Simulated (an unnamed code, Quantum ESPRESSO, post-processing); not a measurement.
Computed results, one entry a study.

## Ballistic transmission: Pb chain with a Cl atom bridging one bond

The cell holds 11 atoms: 10 Pb and 1 Cl. Cell: a = 7.500 Å, b = 7.500 Å, c = 29.200 Å, α = 90.0°, β = 90.0°, γ = 90.0°. Regions: left lead, 5 atoms (5 Pb); channel, 1 atom (1 Cl); right lead, 5 atoms (5 Pb). Vacuum lies along a and b. The structure is stacked along c, and the current runs across the ab planes.

| Property | Result |
| --- | --- |
| method | plane-wave DFT, PBE, GBRV ultrasoft pseudopotentials (and 3 further levels or steps) |
| program | Quantum ESPRESSO 7.5, the unnamed code and post-processing |
| settings of one run | cutoff 34 Ry, smearing, Marzari-Vanderbilt smearing, smearing width 0.01 Ry, SCF threshold 1.00e-7 Ry, gbrv-pbe-1.5 potentials, 1×1×3 k-mesh, mpi ranks 2, pools 1, omp threads 1 |
| notes | This run has no spin polarisation although its electron count is odd. pwcond’s lead, cut out of the junction cell, has fewer channels than the unnamed code’s near 0.6 eV, so its T is in doubt there. The geometry is as built, not relaxed, and the leads are short. Spin-orbit coupling is left out; depending on the atoms that carry the levels of interest, it can split and shift them by tenths of an eV to an eV or more. |
| conductance from T at the Fermi level, a cell (G₀ = 2e²/h) | 1.39 G₀ |
| lead channels per spin | 3.00 |
| the same conductance by the unnamed code | 1.40 G₀ |

The junction conducts 1.39 G₀ a cell at the Fermi level (PBE, GBRV ultrasoft). At the Fermi level the junction passes 46 % of what the leads offer.

Measured cost of this study's runs, whether or not they are used above (PBE, Pb10Cl, 11 atoms), on shared hosts:

| program | run | k-mesh | cutoff | hardware | wall time |
| --- | --- | --- | --- | --- | --- |
| unnamed code | SCF and transmission | 1×1×4 | 420 eV | 2 threads of Arm Neoverse V2 | 65 s |

Each time is that of one step. Some steps read the files of earlier runs, which need not all be listed here.

[Hosts, paths, dates, database ids (printed as entryN), source tags and the programs' standing remarks are cut or masked in the printed files.]

[Maps of the electrostatic potential energy from the unnamed code leave out the sawtooth potential of an applied field or a dipole correction, so their vacuum need not be flat; planar profiles and work functions include it.]
